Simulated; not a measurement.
# What other settings do to the phonons of Rb3Sb (model cell, started as anti-ReO3 type), part 2 of 2

Which inputs matter for the phonons of Rb3Sb (model cell, started as anti-ReO3 type), and which break the run?

DFT PBEsol, scalar-relativistic, plane waves, PAW; PAW set soft_1.

So far, highest frequency on the path or at a solved wavevector (cm⁻¹): step 3 (response at finite wavevector) 104.

The structure was built from a prototype and need not be the compound's stable phase.

## 4. Test: another q mesh

The change under test: another q mesh. The response couples k to k + q. Against the base run the input also has a cap on SCF iterations.

input.yaml reads:

```yaml
crystal:
  lattice:
    - [7.1098510963, 0.0, 0.0]
    - [0.0, 7.1098510963, 0.0]
    - [0.0, 0.0, 7.1098510963]
  atoms:
    - { symbol: Sb, position: [0.0, 0.0, 0.0] }
    - { symbol: Rb, position: [0.5, 0.0, 0.0] }
    - { symbol: Rb, position: [0.0, 0.5, 0.0] }
    - { symbol: Rb, position: [0.0, 0.0, 0.5] }
kpoints:
  mp_grid: { grid: [6, 6, 6] }
hamiltonian:
  xc: pbesol
  pseudopotentials: { kind: paw, paw: { folder: soft_1 }, xc_functional: pbe }
scf:
  occupations: { method: methfessel_paxton, width: 0.2 }
  max_iter: 50
output:
  eigenvalues: true
phonons:
  method: dfpt
  qmesh: [5, 5, 5]
  temperatures: { t_max: 1000, t_step: 50 }
  qpath:
    path:
      - [[0.0, 0.0, 0.0], [0.0, 0.5, 0.0], [0.5, 0.5, 0.0], [0.0, 0.0, 0.0], [0.5, 0.5, 0.5], [0.0, 0.5, 0.0]]
      - [[0.5, 0.5, 0.5], [0.5, 0.5, 0.0]]
    npoints: 10
```

The run is started by

```sh
$ dft run input.yaml --threads 4 --pin off --max-ram 10240MiB --backend cpu --events-out ev --progress --plain --runs-dir out
```

Numbers of over 12 decimals in the logs are rounded to 6 here.

The log of the run:

```text
Warning: the 6x6x6 k mesh does not hold 124 of the 125 requested q, among them q = (0, 0, 0.2) of phonons.qmesh (the mesh's divisions times q: (0, 0, 1.200000)), which it misses, and the deck smears. If the converged state has partly filled bands (fractional occupations, or a band filled at one k or k + q and empty at another: a metal; a gapped crystal whose smearing reaches a band edge, as Fermi-Dirac does for a gap under about twenty widths; or one whose k mesh leaves the Fermi level beyond a band edge at some k + q) the run will refuse this, after the SCF or at the pair pass of the first q whose k + q partners show such bands. [rest of the remark cut]
Warning: the 6x6x6 k mesh does not hold 124 of the 125 requested q, among them q = (0, 0, 0.2) of phonons.qmesh (the mesh's divisions times q: (0, 0, 1.200000)), which it misses. Where each spin channel of the converged state fills one whole number of bands, its own, at every k and k + q (a gapped crystal under scf.occupations.method: fixed, without spin polarisation, is such a state), the run solves such a q all the [...]
zone centre: on kpoints.mp_grid the ground state, and the responses unless they are solved on pairs of k-points, stand on 64 of the mesh's 216 k-points, reduced under 8 symmetry operations, with k and −k counted as one. Each operation leaves every solved displacement unchanged or reverses it
Engine: dft, aarch64-unknown-linux-gnu
Pseudopotentials: kind: paw
Pseudopotential: Sb, paw, valence charge 15, recommended cutoff 420 eV (normal), soft_1/Sb.paw
Pseudopotential: Rb, paw, valence charge 9, recommended cutoff 420 eV (normal), soft_1/Rb.paw
Functional definition: PBEsol
  exchange = pbesol_x
  correlation = pbesol_c
Crystal: 4 atoms, lattice volume = 359.403 Å³
Basis set: ecut = 420 eV (smoothed over ±3.0 %; plane waves to 437.0 eV, density to 1747.9 eV), 7441 PW (Γ), exchange–correlation on 100×100×100 points (8 copies of the dense FFT grid, shifted against one another)
Bands: 26, of which v1, the nominal top of the filled ones, is band 21 counted from 1 (20 counted from 0)
Symmetry: 48 space group operations
k-points: 64 of 216 (irreducible under 8 space group operations)
Non-local potential: Sb, projectors of the file, l = 0: 2, l = 1: 2, l = 2: 2, l = 3: 1
Non-local potential: Rb, projectors of the file, l = 0: 3, l = 1: 2, l = 2: 2
PAW form: soft (Blöchl's): semilocal exchange-correlation on the pseudo side does not see the compensation charge
PAW frozen core: Sb, regenerated for the run's functional, and the local potential with it (the file was generated under x = pbe(κ = 0.804, μ = 0.219515), c = pbe(β = 0.066725))
PAW frozen core: Rb, regenerated for the run's functional, and the local potential with it (the file was generated under x = pbe(κ = 0.804, μ = 0.219515), c = pbe(β = 0.066725))
[...]
SCF 3 converged in 7 iterations: F = -16059.971908 eV  dr2 = 9.79e-11
NSCF: frozen V_eff on 40 k-points
NSCF: frozen V_eff on 31 k-points
phonons: the run's symmetry doesn't show that the Born effective charges vanish, and it interpolates frequencies without the dipole-dipole term. In a polar insulator or semiconductor they then lack LO-TO splitting, and the branches near Gamma, sound speeds, density of states, thermodynamics and thermal conductivity can be off. Where the input admits it, phonons.dielectric: true or phonons.non_analytic_term supplies t [...]
DFPT response loops at Γ: preconditioner auto → none (partly filled bands, converged f_vac=0.415); β = 0.50; Broyden in place of MSR1
Step failed. What follows is not a result of the run: it is the report of the last solve that finished, which converged after 13 SCF iterations.
Free energy (F): -16059.967496 eV
Harris-Foulkes:  -16059.967496 eV  (|F-HF|=1.46e-11)
Internal energy: -16059.974546 eV  (E = F + TS)
E sigma→0 (E₀):  -16059.969259 eV
Entropy (-TS):   0.007050 eV (1.762 meV/atom)
Fermi energy:    1.483200 eV
Step filling:    the computed levels leave a gap of 0.0000 eV = 0.0 smearing widths at the electron count; against every level under it full and every level over it empty, smearing changes F+E_penalty+E_count by +4.432 meV and its σ→0 estimate by +2.669 meV
--- Per-component energies (eV) ---
  E_band       = -613.453497
  E_kinetic    = 704.457885
  E_local      = -5402.369642  (includes V_loc(G=0)·N_el)
  E_nonlocal   = 960.413395
  E_hartree    = 2041.163611
  E_xc         = -463.883298
  E_vxc        = -473.153361  (∫ρ·V_xc dr)
  E_paw        = -12190.424358  (= ΣΔE_a)
  E_vpaw       = -485.129069  (= ΣTr[D̂ρ^β])
  E_aug_tail   = 0.000074  (compensation charges beyond the density's cutoff)
  E_ewald      = -1710.035081
  E_core_change = 0.702869  (= ΣΔE_core)
  E_smearing   = 0.007050  (= −TS)
  E_closure    = -0.000000  (closes the sum)
  Σ components = -16059.967496   (vs F -16059.967496, Δ=0.00e0)
--- Band table (eV; the first three rows and the last of 64) ---
  k-point 0: bands = [... 17 lower, -6.0619, 1.1775, 1.3916, 1.3916, 1.3916, 3.3530, 3.3530, 4.1972, ... 1 higher]
  k-point 1: bands = [... 17 lower, -6.0305, 0.9612, 1.3778, 1.3778, 1.5084, 3.2831, 3.4639, 4.0905, ... 1 higher]
  k-point 2: bands = [... 17 lower, -5.9663, 0.6210, 1.3507, 1.3507, 1.7873, 2.8637, 3.7766, 3.9588, ... 1 higher]
  k-point 63: bands = [... 17 lower, -5.6829, 0.5072, 0.5072, 0.5072, 2.9394, 3.1918, 3.1918, 3.1918, ... 1 higher]
End of that report.
Error: the 6x6x6 k mesh cannot serve 124 of the 125 requested q, among them q = (0, 0, 0.2) of phonons.qmesh (the mesh's divisions times q: (0, 0, 1.200000)), which it misses, and this state has partly filled bands (fractional occupations, or a band filled at one k or k + q and empty at another: a metal; a gapped crystal whose smearing reaches a band edge, as Fermi-Dirac does for a gap under about twenty widths; or one whose k mesh leaves the Fermi level beyond a band edge at some k + q). For such a state the DFPT dynamical matrix is right only where every k + q is again a mesh point; [rest of the remark cut]
```

Wall time 29 s (4 threads of Arm Neoverse V1, shared host); peak memory 1.3 GiB.

The run ended with an error after its SCF cycle had converged; no result of it is taken.

The fault put into the input: a q mesh that the k mesh doesn't hold.

## 5. Test: a typed displacement of 0.0005 Å

The change under test: a typed displacement of 0.0005 Å. A short step drowns in force noise and a long one picks up anharmonic terms. Against the base run the input also has finite displacements, to which this key belongs, in place of linear response, in the unit cell.

input.yaml, the sections that differ from step 4:

```yaml
scf:
  occupations: { method: methfessel_paxton, width: 0.2 }
phonons:
  method: fd
  supercell: [1, 1, 1]
  amplitude: 0.0005
# crystal, kpoints, hamiltonian, output: as in step 4
```

The log of the run:

```text
[...]
Crystal: 4 atoms, lattice volume = 359.403 Å³
Basis set: ecut = 420 eV, 7075 PW (Γ), exchange–correlation on 96×96×96 points (8 copies of the dense FFT grid, shifted against one another)
Bands: 26, of which v1, the nominal top of the filled ones, is band 21 counted from 1 (20 counted from 0)
Symmetry: 48 space group operations
k-points: 20 of 216
[...]
SCF iter   1: F=—  HF=-16060.954512 eV  |F-HF|=—  |Δ(HF+E_count)|=         —  Δρ=1.90e-2  dr2=2.38e0  ethr=3.10e-3  ⟨swp⟩=7.2  Hψ=2703  notcnv=0
[...]
SCF iter  14: F=-16059.967498 eV  HF=-16059.967498 eV  |F-HF|=7.28e-12  |Δ(HF+E_count)|=    0.00e0  S|Δr|=    0.00e0  Δρ=6.23e-9  dr2=2.79e-13  ethr=1.00e-12  ⟨swp⟩=10.7  Hψ=2898  notcnv=0
SCF 1 converged in 14 iterations: F = -16059.967498 eV  dr2 = 2.79e-13
[...]
Symmetry: 6 space group operations
k-points: 32 of 216 (time reversal used)
[...]
SCF iter   7: F=-16059.967498 eV  HF=-16059.967498 eV  |F-HF|=3.64e-12  |Δ(HF+E_count)|=    0.00e0  S|Δr|=    0.00e0  Δρ=6.41e-9  dr2=2.42e-13  ethr=1.00e-12  ⟨swp⟩=6.0  Hψ=3493  notcnv=0
SCF 2 converged in 7 iterations: F = -16059.967498 eV  dr2 = 2.42e-13
Symmetry: 2 space group operations
k-points: 68 of 216 (time reversal used)
[...]
SCF iter   7: F=-16059.967498 eV  HF=-16059.967498 eV  |F-HF|=3.64e-12  |Δ(HF+E_count)|=  1.82e-12  S|Δr|=    0.00e0  Δρ=2.03e-9  dr2=2.67e-14  ethr=1.00e-12  ⟨swp⟩=5.4  Hψ=7171  notcnv=0
SCF 3 converged in 7 iterations: F = -16059.967498 eV  dr2 = 2.67e-14
SCF converged after 14 iterations
[...]
Free energy (F): -16059.967498 eV
[...]
Internal energy: -16059.974548 eV  (E = F + TS)
E sigma→0 (E₀):  -16059.969261 eV
Entropy (-TS):   0.007050 eV (1.762 meV/atom)
Fermi energy:    1.483201 eV
[...]
--- Band table (eV; the first three rows and the last of 20) ---
  k-point 0: bands = [... 17 lower, -6.0619, 1.1775, 1.3916, 1.3916, 1.3916, 3.3530, 3.3530, 4.1972, ... 1 higher]
  k-point 1: bands = [... 17 lower, -6.0305, 0.9612, 1.3778, 1.3778, 1.5084, 3.2831, 3.4639, 4.0905, ... 1 higher]
  k-point 2: bands = [... 17 lower, -5.9663, 0.6210, 1.3507, 1.3507, 1.7873, 2.8637, 3.7766, 3.9588, ... 1 higher]
  k-point 19: bands = [... 17 lower, -5.6829, 0.5072, 0.5072, 0.5072, 2.9394, 3.1918, 3.1918, 3.1918, ... 1 higher]
--- Phonons: 2 displaced members + reference (amplitude 0.0005 Å, Σ member SCF iterations 14) ---
  symmetry images taken by strict's conditions (phonons.symmetry_images: auto; settled by no image being taken that strict refuses)
  ASR residual: 3.274e-4 → 0.000e0 eV/Å²; symmetrization residual: 2.215e-4 eV/Å²
  largest component of a force at the reference: 1.1e-29 eV/Å
  ASR residual per site (eV/Å²): 3.27e-4 1.27e-4 1.27e-4 1.27e-4
[...]
zero-point energy: 0.035746 eV/cell   skipped modes (ω ≤ 0): 3   left out of the sums: 3.43e-4 of the cell's modes: C_V's classical limit lies that fraction below 3 k_B per atom; for a crystal, a wire or a layer, F and S can be off by more, and a phonons.interpolated_qmesh denser along its periods is the remedy for the sampling
```

Elapsed: 20 s, on 4 threads; peak memory 0.92 GiB; 76 s of CPU time.

This step gave:

* sum-rule residual before enforcement: 3.27e-4 eV/Å²

Patterns of degenerate modes are one choice out of their space. Modes at Γ, with each element's share of the kinetic energy:

```csv
mode,frequency (cm⁻¹),symmetry,Sb %,Rb %
1,0.0,acoustic,32,68
2,0.0,acoustic,32,68
3,0.0,acoustic,32,68
4,22.4,T2u,0,100
5,22.4,T2u,0,100
6,22.4,T2u,0,100
7,39.4,T1u,32,68
8,39.4,T1u,32,68
9,39.4,T1u,32,68
10,104.1,T1u,36,64
11,104.1,T1u,36,64
12,104.1,T1u,36,64
```

With finite displacements and a typed displacement of 0.0005 Å in place of linear response, the modes at Γ move by less than 0.1 cm⁻¹.

## 6. Test: coarser exchange-correlation grid

The change under test: coarser exchange-correlation grid. A coarse grid for exchange and correlation breaks translation symmetry slightly, which shows in the acoustic modes.

input.yaml, as its differences from that of step 5:

```diff
@@ -20,4 +20,11 @@
 phonons:
-  method: fd
-  supercell: [1, 1, 1]
-  amplitude: 0.0005
+  method: dfpt
+  qmesh: [2, 2, 2]
+  temperatures: { t_max: 1000, t_step: 50 }
+  qpath:
+    path:
+      - [[0.0, 0.0, 0.0], [0.0, 0.5, 0.0], [0.5, 0.5, 0.0], [0.0, 0.0, 0.0], [0.5, 0.5, 0.5], [0.0, 0.5, 0.0]]
+      - [[0.5, 0.5, 0.5], [0.5, 0.5, 0.0]]
+    npoints: 10
+basis:
+  xc_grid: 1
```

The log of the run:

```text
Engine: dft, aarch64-unknown-linux-gnu
Pseudopotentials: kind: paw
Pseudopotential: Sb, paw, valence charge 15, recommended cutoff 420 eV (normal), soft_1/Sb.paw
Pseudopotential: Rb, paw, valence charge 9, recommended cutoff 420 eV (normal), soft_1/Rb.paw
Functional definition: PBEsol
  exchange = pbesol_x
  correlation = pbesol_c
Crystal: 4 atoms, lattice volume = 359.403 Å³
Basis set: ecut = 420 eV, 7075 PW (Γ)
Bands: 26, of which v1, the nominal top of the filled ones, is band 21 counted from 1 (20 counted from 0)
Symmetry: 48 space group operations
k-points: 20 of 216
Non-local potential: Sb, projectors of the file, l = 0: 2, l = 1: 2, l = 2: 2, l = 3: 1
Non-local potential: Rb, projectors of the file, l = 0: 3, l = 1: 2, l = 2: 2
PAW form: soft (Blöchl's): semilocal exchange-correlation on the pseudo side does not see the compensation charge
PAW frozen core: Sb, regenerated for the run's functional, and the local potential with it (the file was generated under x = pbe(κ = 0.804, μ = 0.219515), c = pbe(β = 0.066725))
PAW frozen core: Rb, regenerated for the run's functional, and the local potential with it (the file was generated under x = pbe(κ = 0.804, μ = 0.219515), c = pbe(β = 0.066725))
PAW one-centre angular grid: Sb, 590 points (default); XC on 64 Gauss nodes
PAW one-centre angular grid: Rb, 110 points (default); XC on 64 Gauss nodes
Initial density: superposition of atomic densities (chi_scale 0.1, normalization cell, long waves kept (reshape's long-wave potential 0.02 eV rms))
Initial wavefunctions: pseudopotential atomic-orbital guess
Functional: x = pbesol(κ = 0.804, μ = 0.123457), c = pbesol(β = 0.046)
SCF iter   1: F=—  HF=-16060.954513 eV  |F-HF|=—  |Δ(HF+E_count)|=         —  Δρ=1.90e-2  dr2=2.38e0  ethr=3.10e-3  ⟨swp⟩=7.2  Hψ=2703  notcnv=0
preconditioner: auto → Resta (q_TF=auto, 1.908 Å⁻¹)  ε∞=4.5  [insulator: Δε(μ)=0.224 eV  Ē_g=2.574 eV  σ=0.200 eV  W_gap=0.80  n_scr=32 (ndim 8)  ℏωp=4.8 eV  f_vac=0.193  D(μ)=1.25/eV (n_scr^D=0)  ε∞_Penn≈4.5]
SCF iter   2: F=—  HF=-16060.207425 eV  |F-HF|=—  |Δ(HF+E_count)|=   7.47e-1  S|Δr|=    0.00e0  Δρ=8.30e-3  dr2=8.39e-1  ethr=3.10e-3  ⟨swp⟩=2.8  Hψ=1157  notcnv=0  defer=8
SCF iter   3: F=—  HF=-16059.982308 eV  |F-HF|=—  |Δ(HF+E_count)|=   2.25e-1  S|Δr|=    0.00e0  Δρ=3.10e-3  dr2=1.38e-1  ethr=2.00e-3  ⟨swp⟩=1.6  Hψ=531  notcnv=0  defer=8
SCF iter   4: F=—  HF=-16059.958538 eV  |F-HF|=—  |Δ(HF+E_count)|=   2.38e-2  S|Δr|=    0.00e0  Δρ=9.40e-4  dr2=1.83e-2  ethr=3.28e-4  ⟨swp⟩=2.5  Hψ=738  notcnv=0  defer=8
SCF iter   5: F=—  HF=-16059.964121 eV  |F-HF|=—  |Δ(HF+E_count)|=   5.58e-3  S|Δr|=    0.00e0  Δρ=3.78e-4  dr2=1.83e-3  ethr=4.37e-5  ⟨swp⟩=2.0  Hψ=573  notcnv=0  defer=8
SCF iter   6: F=—  HF=-16059.966697 eV  |F-HF|=—  |Δ(HF+E_count)|=   2.58e-3  S|Δr|=    0.00e0  Δρ=1.30e-4  dr2=2.86e-4  ethr=4.36e-6  ⟨swp⟩=3.0  Hψ=892  notcnv=0  defer=8
SCF iter   7: F=—  HF=-16059.967190 eV  |F-HF|=—  |Δ(HF+E_count)|=   4.93e-4  S|Δr|=    0.00e0  Δρ=5.08e-5  dr2=3.24e-5  ethr=6.80e-7  ⟨swp⟩=3.2  Hψ=912  notcnv=0  defer=8
SCF iter   8: F=—  HF=-16059.967328 eV  |F-HF|=—  |Δ(HF+E_count)|=   1.38e-4  S|Δr|=    0.00e0  Δρ=1.87e-5  dr2=6.22e-6  ethr=7.71e-8  ⟨swp⟩=2.7  Hψ=808  notcnv=0  defer=8
SCF iter   9: F=—  HF=-16059.967346 eV  |F-HF|=—  |Δ(HF+E_count)|=   1.77e-5  S|Δr|=    0.00e0  Δρ=4.21e-6  dr2=1.40e-7  ethr=1.48e-8  ⟨swp⟩=3.1  Hψ=766  notcnv=0  defer=8
SCF iter  10: F=—  HF=-16059.967498 eV  |F-HF|=—  |Δ(HF+E_count)|=   1.52e-4  S|Δr|=    0.00e0  Δρ=1.44e-6  dr2=2.99e-8  ethr=3.33e-10  ⟨swp⟩=3.1  Hψ=892  notcnv=0  defer=9
[...]
SCF 1 converged in 13 iterations: F = -16059.967498 eV  dr2 = 3.66e-12
[...]
eigensolver tolerance schedule: the retry pair's looser diagonalisation over-reported the residual by 29609.67 of it (diagonalisation noise at an unbounded share of the residual, at the tolerance the schedule requests for it); recorded, not acted on — ethr = c·dr2/N_el stays at c = 1.0e-1
[...]
SCF 2 converged in 10 iterations: F = -16059.967498 eV  dr2 = 2.81e-12
k-points: 40 of 216 (irreducible under 8 space group operations, time reversal used)
[...]
WARN: a fill by count may have filled part of one level: at k-index 0 the highest filled band, 1.399775 eV, and the lowest empty band, 1.399775 eV, stand 1.332e-15 eV apart, within the solve's uncertainty, 1.000e-5 eV. If they are one level, whatever splits it, however little, can move the result. A smearing (`scf.occupations.method` with a `width`) well over the split that the run's distortions make, where the deck  [...]
SCF 3 converged in 7 iterations: F = -16059.971910 eV  dr2 = 5.80e-11
NSCF: frozen V_eff on 40 k-points
NSCF: frozen V_eff on 31 k-points
phonons: the run's symmetry doesn't show that the Born effective charges vanish, and it interpolates frequencies without the dipole-dipole term. In a polar insulator or semiconductor they then lack LO-TO splitting, and the branches near Gamma, sound speeds, density of states, thermodynamics and thermal conductivity can be off. Where the input admits it, phonons.dielectric: true or phonons.non_analytic_term supplies t [...]
NSCF: frozen V_eff on 20 k-points
WARN: eigensolver did not converge in 5 slots of this pass, the one above among them; of largest residual over every band (k=6): 1 band(s) unlocked (lowest unlocked band 25, counted from 0; max residual 6.54e-4 eV among the unlocked bands, 6.54e-4 eV over every band); of lowest unlocked band (k=1): band 25
NSCF: frozen V_eff on 64 k-points
DFPT response loops at q = (0, 0, 0) (fractional): preconditioner auto → none (partly filled bands, converged f_vac=0.414); β = 0.50; Broyden in place of MSR1
NSCF: frozen V_eff on 128 k-points
DFPT response loops at q = (0, 0, -0.5) (fractional): mixed as the last ones told, above
```

It took 1.8 min on 4 threads; peak memory 2.3 GiB.

The run was cut off at the time limit after its SCF cycle had converged; no result of it is taken.

The program's message: “Warning:”

## 7. Summary of results

| Property | Result |
| --- | --- |
| highest optical mode at the zone centre (no LO-TO term), base | 104 cm⁻¹ |
| lowest optical zone-centre mode, base | 22.4 cm⁻¹ |
| highest optical mode at the zone centre (no LO-TO term), a typed displacement of 0.0005 Å | 104 cm⁻¹ |
| lowest optical zone-centre mode, a typed displacement of 0.0005 Å | 22.4 cm⁻¹ |

**Reading.** With another q mesh the run ended with an error: a q mesh that the k mesh doesn't hold. With finite displacements and a typed displacement of 0.0005 Å in place of linear response, the modes at Γ move by less than 0.1 cm⁻¹. With coarser exchange-correlation grid the run was stopped at its time limit after 108 s, which says nothing on the setting. The base run itself has imaginary modes: it ran to its end, but the structure is not a minimum. With no gap, or one that is small against the smearing, the frequencies hang on the k mesh and the smearing, most of all near Kohn anomalies. Spin-orbit coupling is left out, which can matter for the heavy elements here. The PAW files were made for PBE and serve the other functionals too. A phonon run warned that its eigensolver left some bands unconverged in a pass. The starting cell was built on a prototype and not taken from a measurement, so the phase need not exist. These are harmonic frequencies at zero temperature: anharmonic shifts, linewidths and thermal expansion are left out.

[Logs are printed without paths, hosts, clocks, repeated set-up lines and the standing remarks that a program may print on its own settings, such as how far it seeks lower states.]

[Hosts, paths, dates, database ids (printed as entryN), source tags and the programs' standing remarks are cut or masked in the printed files.]
